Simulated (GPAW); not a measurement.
# Ga chain with an Au atom on top of one atom: current against bias, fitted and tested on a withheld row

System: Ga chain with an Au atom on top of one atom, 11 Ga and 1 Au in the cell. Cell as run: a = 9.000, b = 9.000, c = 28.050 Å, angles 90.0, 90.0, 90.0°, 12 atoms. From the study “Ballistic transport through a Ga chain with an Au atom on top of one atom, cheap and dear”.

Method: GPAW LCAO, PAW setups; Landauer transmission from Green's functions with principal layers (ASE), zero bias; GPAW LCAO, PAW setups; Landauer transmission from Green's functions with principal layers (ASE), zero bias (GPAW 26.7.0). Settings shared by all rows: DZP basis, PBE, grid spacing 0.2 Å, smearing width 0.1 eV, energies (-2, 2, 0.05) eV, broadening 0.0001 eV, 1×1×3 SCF mesh, 15 k-points along the leads, period 7.65 Å, temperature 300 K. The geometry was built from estimated bond lengths and not relaxed, so the numbers describe this model structure. Spin-orbit coupling is left out, which matters for the heavy atoms here. The currents use the zero-bias T(E) throughout, which holds only while the bias is small against the distance to the nearest feature.

Current through one cell, from the zero-bias transmission. not self-consistent under bias; the bias window is split evenly.

Computed values, one withheld:

```csv
bias (V),current (μA)
0.1,16.6
0.2,33.1
0.5,79.9
1,141.8
1.5,?
2,262.4
```

Fit the rows given and predict the current at bias = 1.5 V.

**Law.** With a transmission fixed at zero bias and a window split evenly, the current is odd in the bias: the first term is the conductance and the next ones follow the change of the transmission across the window. In symbols, I = c1 V + c3 V³ + c5 V⁵, with current in μA.

**Fit.** Least squares on 5 rows gives c1 = 167.013, c3 = -30.623 and c5 = 5.4175.

```csv
bias (V),computed,fit,computed − fit
0.1,16.6,16.67,-0.07
0.2,33.1,33.16,-0.06
0.5,79.9,79.85,0.05
1,141.8,141.81,-0.01
2,262.4,262.40,0.00
```

In this fit the linear term is a conductance of 2.16 G₀ (G₀ = 77.48 μS).

**Prediction.** At bias = 1.5 V the law predicts 188.31 μA. The computed value is 202.2 μA, 13.89 above the prediction (7.4 % of it). The row lies between fitted rows, so this is an interpolation. The miss is 290 times the rms residual of the fit, 0.05.

So the prediction fails: the law follows the fitted rows but not this one.

The run (GPAW, transmission, PBE, LCAO, Ga11Au, 12 atoms, k-mesh 1×1×3, basis dzp, transverse mesh 1×1) took 46 s on 1 thread of Arm Neoverse V1, shared host.

[Logs are printed without paths, hosts, clocks, repeated set-up lines and the standing remarks that a program may print on its own settings, such as how far it seeks lower states.]

[Hosts, paths, dates, database ids (printed as entryN), source tags and the programs' standing remarks are cut or masked in the printed files.]
